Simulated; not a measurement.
## honeycomb SbBi bilayer, AB: dipole of the cell against applied field, fitted and tested on a withheld row

System: honeycomb SbBi bilayer, AB, 2 Bi and 2 Sb in the cell. Cell as run: a = 4.292, b = 4.292, c = 23.875 Å, angles 90.0, 90.0, 120.0°, 4 atoms. From the study “Honeycomb SbBi bilayer (AB) in a perpendicular field”.

Method: plane-wave DFT, r2SCAN-D4, built-in PAW; response to a field along the normal, atoms held. The program's warnings: xc potential rough in thin density. Semilocal functionals give gaps that are too small, and excitons are not included. Spin-orbit coupling is left out, which matters for the bands of elements this heavy.

Computed values, one withheld:

| applied field (V/Å) | dipole of the cell (e·Å) |
| --- | --- |
| -0.25 | ? |
| -0.03 | -0.1079 |
| 0 | -0.0849 |
| 0.03 | -0.0619 |
| 0.15 | 0.0302 |
| 0.25 | 0.1072 |

Q: Fit the rows given and predict the dipole of the cell at applied field = -0.25 V/Å.

**Law.** In a weak field the induced dipole is proportional to the field, so the points should lie on a straight line whose intercept is the permanent dipole. In symbols, p = c0 + c1 F, with dipole of the cell in e·Å.

**Fit.** Least squares on 5 rows: the means are 0.08 for F and -0.02346 for the value; the sums about the means are Sxx = 0.0548 and Sxy = 0.042094. So c1 = Sxy/Sxx = 0.768139 and c0 = -0.02346 − c1 × 0.08 = -0.084911.

| applied field (V/Å) | computed | fit | computed − fit |
| --- | --- | --- | --- |
| -0.03 | -0.1079 | -0.10796 | 0.00006 |
| 0 | -0.0849 | -0.08491 | 0.00001 |
| 0.03 | -0.0619 | -0.06187 | -0.00003 |
| 0.15 | 0.0302 | 0.03031 | -0.00011 |
| 0.25 | 0.1072 | 0.10712 | 0.00008 |

The slope, 0.768 e Å²/V, is the response of the cell; times 14.40 eV Å it is a polarisability volume α of 11.1 Å³. Over the cell's area of 15.96 Å², 4πα/A = 8.71 Å, which in a slab model is d (1 − 1/ε).

**Prediction.** At applied field = -0.25 V/Å the law predicts -0.27695 e·Å. The computed value is -0.2761 e·Å, 0.00085 above the prediction (0.3 % of it). The row lies beyond the fitted rows, so this is an extrapolation. The miss is 13 times the rms residual of the fit, 0.00007.

Wall times in the study that this comes from, which may hold more runs than are used here (r2SCAN-D4, BiSb, 4 atoms, k-mesh 12×12×1, cutoff 500 eV), all on 8 threads of Intel Xeon Platinum 8259CL at 2.50GHz (Skylake/Cascade Lake), shared host:

| run | runs | wall time |
| --- | --- | --- |
| SCF, bands and DOS | 2 | 32 s each |
| SCF and bands | 4 | 22 to 26 s each |

[Hosts, paths, dates, database ids (printed as entryN), source tags and the programs' standing remarks are cut or masked in the printed files.]

[Maps of the electrostatic potential energy from the program leave out the sawtooth potential of an applied field or a dipole correction, so their vacuum need not be flat; planar profiles and work functions include it.]
